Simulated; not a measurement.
# Is the response still linear at 0.5 V/Å? 2H-VSe2 monolayer

The dipole of a slab grows in proportion to a weak field along its normal. Does the weak-field slope carry to a strong field?

How it was computed: unnamed code, plane waves with PAW datasets (the program's set soft_2), PBE-D3(BJ); atoms held at their relaxed places, 18 Å of vacuum, dipole correction, cell area 9.40 Å², spin-polarised, 18×18 k-points, smearing 0.05 eV. Without field the slab has a gap of 0.12 eV.

```
  run  field (V/Å)  dipole (e·Å)
run 1        −0.10      −0.02873
run 2         0.00       0.00000
run 3         0.10       0.02873
run 4         0.50             ?
```

**Question.** What value belongs in the row marked “?”, and how far can the other rows tell?

A least-squares line through the 3 rows shown has slope 0.287300 and intercept 0.000000; no row lies more than 0.00001 e·Å off it. A perfect conductor with that slope would be 180.95 × 0.28730 / 9.40 = 5.53 Å thick. At 0.50 it gives 0.287300 × 0.50 + 0.000000 = 0.14365 e·Å, beyond the rows fitted. Rounding and scatter of the rows alone allow about ±0.00002 e·Å there.

The run itself gives 0.14384 e·Å: a miss of +0.00019 e·Å. That is under 1 % of the induced dipole, so the response is still linear.

**Limits.** Ions are held, so this is the electronic response. Of the series that stay linear within 1 %, this collection keeps about one in seven, and it keeps all that bend. With a small gap or none the response hangs on mesh and smearing, which were not varied here.

Measured cost of this study's runs, whether or not they are used above (PBE-D3(BJ), spin-polarised, VSe2, 3 atoms, cutoff 420 eV), all on 4 threads of Intel Xeon Platinum 8488C (Sapphire Rapids), shared host:

| run | k-mesh | runs | wall time |
| --- | --- | --- | --- |
| cell relaxation | 12×12×1 | 1 | 43 s |
| SCF, bands and DOS | 18×18×1 | 2 | 19 s each |
| SCF and bands | 18×18×1 | 3 | 13 s each |
| relaxation of atoms | 12×12×1 | 2 | 12 s each |

[Logs are printed without paths, hosts, clocks, repeated set-up lines and the standing remarks that a program may print on its own settings, such as how far it seeks lower states.]
